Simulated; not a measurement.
# How many bands does the GW gap of WO2 (2H monolayer) need?

How do accuracy and time trade against each other in G0W0 on WO2 (2H monolayer)?

Main program and level: unnamed code; G0W0 on PBEsol, plane waves, PAW; PAW set soft_1.

### 1. Set-up

The cell holds 3 atoms: 1 W and 2 O. Cell: a = 2.808 Å, b = 2.808 Å, c = 28.100 Å, α = 90.0°, β = 90.0°, γ = 120.0°. Vacuum lies along c.

The structure was relaxed with PBEsol. The runs that relaxed it are not among those shown. Spin-orbit coupling is left out unless a step names it. The Coulomb interaction is cut off across the vacuum.

### 2. 61 empty bands, screening to 27 eV

G0W0 replaces the xc potential by the self-energy, built once from these orbitals. Only a window of levels is corrected, while the sums run over the empty bands that the input names. This step takes PAW set soft_1 files.

input.yaml

```yaml
crystal:
  lattice:
    - [2.8079840141, 0.0, 0.0]
    - [-1.4039920071, 2.4317854897, 0.0]
    - [0.0, 0.0, 28.1]
  atoms:
    - { symbol: W, position: [0.3333333333, 0.6666666667, 0.5] }
    - { symbol: O, position: [0.6666666667, 0.3333333333, 0.543690874] }
    - { symbol: O, position: [0.6666666667, 0.3333333333, 0.456309126] }
  periodic: [true, true, false]
kpoints:
  mp_grid: { grid: [6, 6, 1] }
hamiltonian:
  xc: pbesol
  pseudopotentials: { kind: paw, paw: { folder: soft_1 }, xc_functional: pbe }
scf:
  occupations: { method: fixed }
gw:
  n_empty_bands: 61
  ecut_chi: 27.0
  qp_bands: [v2, c2]
  qp_kpoints: band_edges
  screening: { model: contour_deformation }
```

Started as:

```console
> dft run input.yaml --threads 4 --pin off --max-ram 17510MiB --backend cpu --events-out ev --progress --plain --runs-dir out
```

Numbers of over 12 decimals in the logs are rounded to 6 here.

The program printed:

```text
Engine: dft, aarch64-unknown-linux-gnu
Pseudopotentials: kind: paw
Pseudopotential: W, paw, valence charge 14, recommended cutoff 420 eV (normal), soft_1/W.paw
Pseudopotential: O, paw, valence charge 6, recommended cutoff 420 eV (normal), soft_1/O.paw
Functional definition: PBEsol
  exchange = pbesol_x
  correlation = pbesol_c
Crystal: 3 atoms, lattice volume = 191.878 Å³
Basis set: ecut = 420 eV, 3777 PW (Γ)
Bands: 17, of which v1, the nominal top of the filled ones, is band 13 counted from 1 (12 counted from 0)
Symmetry: 12 space group operations
Space group: P-6m2 (ITA 187), of the structure as read, at distance tolerance 5.8e-5 Å
k-points: 7 of 36 (time reversal used)
Non-local potential: W, projectors of the file, l = 0: 3, l = 1: 2, l = 2: 2, l = 3: 1
Non-local potential: O, projectors of the file, l = 0: 2, l = 1: 2, l = 2: 1
PAW form: soft (Blöchl's): semilocal exchange-correlation on the pseudo side does not see the compensation charge
PAW frozen core: W, regenerated for the run's functional, and the local potential with it (the file was generated under x = pbe(κ = 0.804, μ = 0.219515), c = pbe(β = 0.066725))
PAW frozen core: O, regenerated for the run's functional, and the local potential with it (the file was generated under x = pbe(κ = 0.804, μ = 0.219515), c = pbe(β = 0.066725))
PAW one-centre angular grid: W, 590 points (default); XC on 64 Gauss nodes
PAW one-centre angular grid: O, 110 points (default); XC on 64 Gauss nodes
Initial density: superposition of atomic densities (neutral atoms: chi_scale 0, normalization atom)
Initial wavefunctions: pseudopotential atomic-orbital guess
Functional: x = pbesol(κ = 0.804, μ = 0.123457), c = pbesol(β = 0.046)
SCF iter   1: F=—  HF=-11382.342935 eV  |F-HF|=—  |Δ(HF+E_count)|=         —  Δρ=6.68e-2  dr2=9.21e0  ethr=3.10e-3  ⟨swp⟩=7.9  Hψ=827  notcnv=0  defer=10
preconditioner: auto → none  [insulator: Δε(μ)=1.940 eV  Ē_g=13.488 eV  n_scr=16 (ndim 8)  ℏωp=11.4 eV  f_vac=0.795  ε∞_Penn≈1.7]
SCF iter   2: F=—  HF=-11382.649154 eV  |F-HF|=—  |Δ(HF+E_count)|=   3.06e-1  Δρ=7.86e-2  dr2=1.34e1  ethr=3.10e-3  ⟨swp⟩=6.1  Hψ=537  notcnv=0  defer=11
SCF iter   3: F=—  HF=-11380.240429 eV  |F-HF|=—  |Δ(HF+E_count)|=    2.41e0  Δρ=1.41e-2  dr2=1.25e-1  ethr=3.10e-3  ⟨swp⟩=5.3  Hψ=441  notcnv=0  defer=11
SCF iter   4: F=—  HF=-11380.229702 eV  |F-HF|=—  |Δ(HF+E_count)|=   1.07e-2  Δρ=5.42e-3  dr2=3.91e-2  ethr=4.80e-4  ⟨swp⟩=3.7  Hψ=308  notcnv=0  defer=12
SCF iter   5: F=—  HF=-11380.223532 eV  |F-HF|=—  |Δ(HF+E_count)|=   6.17e-3  Δρ=1.13e-3  dr2=3.18e-3  ethr=1.50e-4  ⟨swp⟩=3.9  Hψ=259  notcnv=0  defer=13
SCF iter   6: F=—  HF=-11380.223013 eV  |F-HF|=—  |Δ(HF+E_count)|=   5.19e-4  Δρ=3.59e-4  dr2=1.71e-4  ethr=1.22e-5  ⟨swp⟩=3.7  Hψ=305  notcnv=0  defer=14
SCF iter   7: F=—  HF=-11380.222976 eV  |F-HF|=—  |Δ(HF+E_count)|=   3.72e-5  Δρ=4.25e-5  dr2=2.45e-6  ethr=6.59e-7  ⟨swp⟩=4.3  Hψ=287  notcnv=0  defer=14
SCF iter   8: F=—  HF=-11380.222976 eV  |F-HF|=—  |Δ(HF+E_count)|=   3.65e-7  Δρ=1.60e-5  dr2=2.75e-7  ethr=9.42e-9  ⟨swp⟩=3.3  Hψ=256  notcnv=0  defer=14
SCF iter   9: F=-11380.222976 eV  HF=-11380.222976 eV  |F-HF|=1.97e-8  |Δ(HF+E_count)|=   8.20e-8  Δρ=4.27e-6  dr2=2.39e-8  ethr=3.85e-10  ⟨swp⟩=11.3  Hψ=634  notcnv=0
SCF 1 converged in 9 iterations: F = -11380.222976 eV  dr2 = 2.39e-8
  greatest PAW one-centre occupation: 0.999 electrons in one spin orbital (limit 2), on the W atom at site 0 (counted from 0), in its partial waves of l = 0
NSCF: frozen V_eff on 7 k-points
G₀W₀ screening: q 1/7
[... further progress lines ...]
SCF converged after 9 iterations
Free energy (F): -11380.222976 eV
Harris-Foulkes:  -11380.222976 eV  (|F-HF|=1.97e-8)
Internal energy: -11380.222976 eV  (E = F + TS)
E sigma→0 (E₀):  -11380.222976 eV
Fermi energy:    -6.316614 eV
--- Per-component energies (eV) ---
  E_band       = -704.809111
  E_kinetic    = 757.421551
  E_local      = -54345.110431  (includes V_loc(G=0)·N_el)
  E_nonlocal   = 81.856640
  E_hartree    = 26731.115351
  E_xc         = -406.935611
  E_vxc        = -412.006913  (∫ρ·V_xc dr)
  E_paw        = -8763.931673  (= ΣΔE_a)
  E_vpaw       = -249.204256  (= ΣTr[D̂ρ^β])
  E_aug_tail   = 0.001698  (compensation charges beyond the density's cutoff)
  E_ewald      = 24565.067065
  E_core_change = 0.292434  (= ΣΔE_core)
  E_smearing   = -0.000000  (= −TS)
  E_closure    = 0.000000  (closes the sum)
  Σ components = -11380.222976   (vs F -11380.222976, Δ=0.00e0)
--- Band table (eV; the first three rows and the last of 7) ---
  k-point 0: bands = [... 9 lower, -10.9204, -10.9204, -9.9482, -6.3166, -4.3549, -4.3549, -3.3890, -3.3200]
  k-point 1: bands = [... 9 lower, -11.7189, -11.4168, -9.6118, -7.2300, -4.1885, -3.8694, -3.5510, -2.6282]
  k-point 2: bands = [... 9 lower, -12.2225, -10.8439, -9.7969, -8.2793, -3.3599, -3.1996, -2.9867, -1.4702]
  k-point 6: bands = [... 9 lower, -12.1730, -10.8410, -10.3161, -7.9494, -4.8825, -1.7226, -1.6001, -1.1161]
--- G₀W₀: contour deformation, 6 samples at zero and on the imaginary axis and 2 off it, 36 q-points, 61 empty bands' worth ---
  eigenvalues of the whole cell's RPA ε∞ on this k-mesh (on a slab, of 1 + 4πα/V) = 1.1175, 2.9108, 2.9108; static W/v taken at q = 0 is 0.552579
  bands read: the sum over 74 bands ends inside a degenerate multiplet in 1 slot, whose members it reads at an even weight; the widest, k=0: bands 74 to 75 (counted from 1) at 1/2 each
  gw.qp_kpoints: band_edges: 6 of 7 stored k-points solved, in 1 pass; an edge of the gap read off the rows below is read off those points alone
    valence top: of the k-points left out ik 5 came nearest to being solved in a further pass, in band 13 (counted from 1, as in the quasiparticle table): it holds the edge there only if its correction is more favourable than any solved in that band by at least 1.865 eV; those differ by 0.258 eV
    conduction bottom: of the k-points left out ik 5 came nearest to being solved in a further pass, in band 14 (counted from 1, as in the quasiparticle table): it holds the edge there only if its correction is more favourable than any solved in that band by at least 0.986 eV; those differ by 0.208 eV
  `?` marks the rows in doubt; gw_qp.tsv's column doubts and the gw_qp event give each row's grounds
    ik  band        ε_KS         Σx   Σc(E_QP)       V_xc       Z   E_QP_lin       E_QP  E_QP is
     0    12     -9.9482   -25.0729     4.8857   -19.5960  0.7181   -10.5528   -10.5394  root
     0    13     -6.3166   -21.9551     1.7134   -20.4292  0.7602    -6.1298    -6.1291  root
     0    14     -4.3549   -18.2066    -2.9746   -22.5692  0.7536    -2.8577    -2.9668  root ?
     0    15     -4.3549   -18.2066    -2.9746   -22.5692  0.7536    -2.8577    -2.9668  root ?
     1    12     -9.6118   -25.8758     4.7919   -20.5448  0.7255   -10.1606   -10.1508  root
     1    13     -7.2300   -22.7649     2.1231   -20.8097  0.7536    -7.0627    -7.0621  root
     1    14     -4.1885   -17.9312    -3.2234   -22.5755  0.7545    -2.6350    -2.7677  root ?
     1    15     -3.8694   -17.3236    -3.2670   -21.9422  0.7499    -2.4203    -2.5179  root
     2    12     -9.7969   -26.1706     4.9216   -20.6760  0.7203   -10.3820   -10.3700  root
     2    13     -8.2793   -22.0544     2.4354   -19.7644  0.7469    -8.1345    -8.1339  root
     2    14     -3.3599   -17.7536    -3.8390   -23.1890  0.7491    -1.6573    -1.7635  root ?
     2    15     -3.1996   -17.6598    -3.8163   -22.8773  0.7363    -1.6612    -1.7984  root ?
     3    12     -9.9344   -26.4023     5.0494   -20.7622  0.7156   -10.5384   -10.5251  root
     3    13     -7.7946   -22.3242     2.4548   -19.9396  0.7568    -7.7245    -7.7243  root
     3    14     -2.9588   -17.9570    -4.0714   -23.5438  0.7308    -1.3306    -1.4434  root ?
     3    15     -2.5523   -15.6816    -4.6423   -21.8444  0.7393    -0.9273    -1.0318  root ?
     4    12     -9.5508   -26.3977     4.8309   -21.0337  0.7269   -10.0936   -10.0839  root
     4    13     -8.3057   -22.3215     2.4118   -20.0786  0.7439    -8.1375    -8.1367  root
     4    14     -3.8043   -17.2723    -3.3745   -22.0371  0.7528    -2.2978    -2.4139  root ?
     4    15     -3.2084   -15.5111    -4.5488   -21.6292  0.7520    -1.5395    -1.6390  root
     6    12    -10.3161   -26.6525     5.1010   -20.9560  0.7066   -10.9262   -10.9116  root
     6    13     -7.9494   -22.0520     1.9074   -20.4730  0.7600    -7.6234    -7.6209  root
     6    14     -4.8825   -17.3664    -2.9948   -21.8656  0.7620    -3.3139    -3.3781  root
     6    15     -1.7226   -17.1611    -5.3124   -24.0686  0.7066     0.0161    -0.1274  root ?
```

Elapsed: 16 s, on 4 threads of Arm Neoverse N1, shared host; peak memory 0.54 GiB; 58 s of CPU time.

The column dr2 measures how far the density is from self-consistency, as an energy; F and HF (Harris–Foulkes) agree once it is small.

Numbers from this step:

* bands summed: 74
* plane waves in the screening matrix: 53
* q-points in the mesh: 36
* G0W0 gap on the mesh: 2.751 eV
* k of the valence top: 0, 0, 0
* k of the conduction bottom: 0.3333, 0.3333, 0
* starting gap on the mesh: 1.434 eV
* Z at the valence top: 0.7602
* Z at the conduction bottom: 0.7620
* least direct G0W0 gap on the computed points: 3.162 eV

The gap on the mesh goes from 1.43 eV to 2.75 eV, a correction of +1.32 eV. Between the two edge states, bare exchange in place of the xc potential would open the gap by 6.03 eV, and correlation takes back 4.71 eV.

### 3. 172 empty bands, screening to 54 eV

Another rung: the empty bands reach about as high as the screening cutoff, so the two stay in balance.

input.yaml, as its differences from that of step 2:

```diff
@@ -18,4 +18,4 @@
 gw:
-  n_empty_bands: 61
-  ecut_chi: 27.0
+  n_empty_bands: 172
+  ecut_chi: 54.0
   qp_bands: [v2, c2]
```

The program printed:

```text
[...]
Crystal: 3 atoms, lattice volume = 191.878 Å³
Basis set: ecut = 420 eV, 3777 PW (Γ)
Bands: 17, of which v1, the nominal top of the filled ones, is band 13 counted from 1 (12 counted from 0)
Symmetry: 12 space group operations
[...]
k-points: 7 of 36 (time reversal used)
[...]
SCF iter   1: F=—  HF=-11382.342935 eV  |F-HF|=—  |Δ(HF+E_count)|=         —  Δρ=6.68e-2  dr2=9.21e0  ethr=3.10e-3  ⟨swp⟩=7.9  Hψ=827  notcnv=0  defer=10
[...]
SCF iter   9: F=-11380.222976 eV  HF=-11380.222976 eV  |F-HF|=1.97e-8  |Δ(HF+E_count)|=   8.20e-8  Δρ=4.27e-6  dr2=2.39e-8  ethr=3.85e-10  ⟨swp⟩=11.3  Hψ=634  notcnv=0
SCF 1 converged in 9 iterations: F = -11380.222976 eV  dr2 = 2.39e-8
[...]
NSCF: frozen V_eff on 7 k-points
G₀W₀ screening: q 1/7
[... further progress lines ...]
SCF converged after 9 iterations
Free energy (F): -11380.222976 eV
[...]
Internal energy: -11380.222976 eV  (E = F + TS)
E sigma→0 (E₀):  -11380.222976 eV
Fermi energy:    -6.316614 eV
[...]
--- Band table (eV; the first three rows and the last of 7) ---
  k-point 0: bands = [... 9 lower, -10.9204, -10.9204, -9.9482, -6.3166, -4.3549, -4.3549, -3.3890, -3.3200]
  k-point 1: bands = [... 9 lower, -11.7189, -11.4168, -9.6118, -7.2300, -4.1885, -3.8694, -3.5510, -2.6282]
  k-point 2: bands = [... 9 lower, -12.2225, -10.8439, -9.7969, -8.2793, -3.3599, -3.1996, -2.9867, -1.4702]
  k-point 6: bands = [... 9 lower, -12.1730, -10.8410, -10.3161, -7.9494, -4.8825, -1.7226, -1.6001, -1.1161]
[...]
0    12     -9.9482   -25.0729     5.0808   -19.5960  0.7066   -10.3501   -10.3442  root
     0    13     -6.3166   -21.9551     1.5510   -20.4292  0.7501    -6.2916    -6.2916  root
     0    14     -4.3549   -18.2066    -3.1369   -22.5692  0.7422    -3.0743    -3.1291  root
     0    15     -4.3549   -18.2066    -3.1369   -22.5692  0.7422    -3.0743    -3.1291  root
     1    12     -9.6118   -25.8758     5.0004   -20.5448  0.7128    -9.9460    -9.9424  root
     1    13     -7.2300   -22.7649     1.9511   -20.8097  0.7438    -7.2341    -7.2341  root
     1    14     -4.1885   -17.9312    -3.4144   -22.5755  0.7440    -2.9021    -2.9587  root
     1    15     -3.8694   -17.3236    -3.4522   -21.9422  0.7402    -2.6505    -2.7030  root
[...]
6    12    -10.3161   -26.6525     5.3345   -20.9560  0.6929   -10.6830   -10.6781  root
     6    13     -7.9494   -22.0520     1.6228   -20.4730  0.7511    -7.9056    -7.9055  root
     6    14     -4.8825   -17.3664    -3.3466   -21.8656  0.7556    -3.6848    -3.7299  root
     6    15     -1.7226   -17.1611    -5.6416   -24.0686  0.6995    -0.3711    -0.4565  root
```

Run time: 54 s. Hardware: 4 threads; peak memory 1.1 GiB; 3.1 min of CPU time.

This step gave:

```
bands summed                                 : 185
plane waves in the screening matrix          : 183
q-points in the mesh                         : 36
G0W0 gap on the mesh                         : 2.562 eV
k of the valence top                         : 0, 0, 0
k of the conduction bottom                   : 0.3333, 0.3333, 0
starting gap on the mesh                     : 1.434 eV
Z at the valence top                         : 0.7501
Z at the conduction bottom                   : 0.7556
least direct G0W0 gap on the computed points : 3.162 eV
```

Against the run with 6×6×1 mesh, 61 empty bands, screening to 27 eV, PAW set soft_1 files, the gap moves by −0.19 eV.

### 4. 372 empty bands, screening to 90 eV

input.yaml, as its differences from that of step 3:

```diff
@@ -17,5 +17,6 @@
   occupations: { method: fixed }
+  convergence: { dr2_threshold: 1.0e-10 }
 gw:
-  n_empty_bands: 172
-  ecut_chi: 54.0
+  n_empty_bands: 372
+  ecut_chi: 90.0
   qp_bands: [v2, c2]
```

The program printed:

```text
[...]
Crystal: 3 atoms, lattice volume = 191.878 Å³
Basis set: ecut = 420 eV, 3777 PW (Γ)
Bands: 17, of which v1, the nominal top of the filled ones, is band 13 counted from 1 (12 counted from 0)
Symmetry: 12 space group operations
[...]
k-points: 7 of 36 (time reversal used)
[...]
1    15     -3.8695   -17.3237    -3.6501   -21.9422  0.7347    -2.8691    -2.9011  root
[...]
6    12    -10.3162   -26.6526     5.2339   -20.9560  0.6880   -10.7870   -10.7788  root
     6    13     -7.9495   -22.0519     1.3754   -20.4730  0.7465    -8.1539    -8.1530  root
     6    14     -4.8826   -17.3664    -3.5864   -21.8656  0.7502    -3.9456    -3.9698  root
     6    15     -1.7227   -17.1610    -5.8312   -24.0686  0.6968    -0.5929    -0.6464  root
[key lines of the parts left out:]
SCF converged after 11 iterations
Free energy (F): -11380.222976 eV
Fermi energy:    -6.316725 eV
```

Elapsed: 3.5 min, on 4 threads; peak memory 2.5 GiB; 13 min of CPU time.

Numbers from this step:

```yaml
bands_summed: 385
plane_waves_in_the_screening_matrix: 367
g0w0_gap_on_the_mesh: 2.537 eV
k_of_the_valence_top: 0, 0, 0
k_of_the_conduction_bottom: 0.3333, 0.3333, 0
starting_gap_on_the_mesh: 1.434 eV
least_direct_g0w0_gap_on_the_computed_points: 3.174 eV
```

Against the run with 6×6×1 mesh, 172 empty bands, screening to 54 eV, PAW set soft_1 files, the gap moves by −0.02 eV.

### 5. 683 empty bands, screening to 135 eV

input.yaml, as its differences from that of step 4:

```diff
@@ -17,6 +17,5 @@
   occupations: { method: fixed }
-  convergence: { dr2_threshold: 1.0e-10 }
 gw:
-  n_empty_bands: 372
-  ecut_chi: 90.0
+  n_empty_bands: 683
+  ecut_chi: 135.0
   qp_bands: [v2, c2]
```

The program printed:

```text
[...]
Crystal: 3 atoms, lattice volume = 191.878 Å³
Basis set: ecut = 420 eV, 3777 PW (Γ)
Bands: 17, of which v1, the nominal top of the filled ones, is band 13 counted from 1 (12 counted from 0)
Symmetry: 12 space group operations
[...]
k-points: 7 of 36 (time reversal used)
[...]
1    15     -3.8694   -17.3236    -3.8220   -21.9422  0.7313    -3.0528    -3.0729  root
[...]
6    12    -10.3161   -26.6525     5.0702   -20.9560  0.6859   -10.9579   -10.9424  root
     6    13     -7.9494   -22.0520     1.1891   -20.4730  0.7444    -8.3427    -8.3392  root
     6    14     -4.8825   -17.3664    -3.7508   -21.8656  0.7469    -4.1189    -4.1341  root
     6    15     -1.7226   -17.1611    -5.9787   -24.0686  0.6948    -0.7578    -0.7937  root
[key lines of the parts left out:]
SCF converged after 9 iterations
Free energy (F): -11380.222976 eV
Fermi energy:    -6.316614 eV
```

Wall time 14 min (4 threads); peak memory 5.7 GiB.

Numbers from this step:

```
bands summed                                 : 696
plane waves in the screening matrix          : 707
G0W0 gap on the mesh                         : 2.559 eV
k of the valence top                         : 0, 0, 0
k of the conduction bottom                   : 0.3333, 0.3333, 0
starting gap on the mesh                     : 1.434 eV
least direct G0W0 gap on the computed points : 3.185 eV
```

Against the run with 6×6×1 mesh, 372 empty bands, screening to 90 eV, PAW set soft_1 files, the gap moves by +0.02 eV.

(Continued in part 2 of 2.)

[Paths, hosts, dates, memory and timing lines, banners, echoed tables and standing remarks are left out of the program output.]

[Logs are printed without paths, hosts, clocks, repeated set-up lines and the standing remarks that a program may print on its own settings, such as how far it seeks lower states.]

[Runs of the session that timed out or met a known fault of the program may be left out.]

[Cells called generated may have been cut or substituted from an entry of the Crystallography Open Database or the Materials Project.]

[Hosts, paths, dates, database ids (printed as entryN), source tags and the programs' standing remarks are cut or masked in the printed files.]
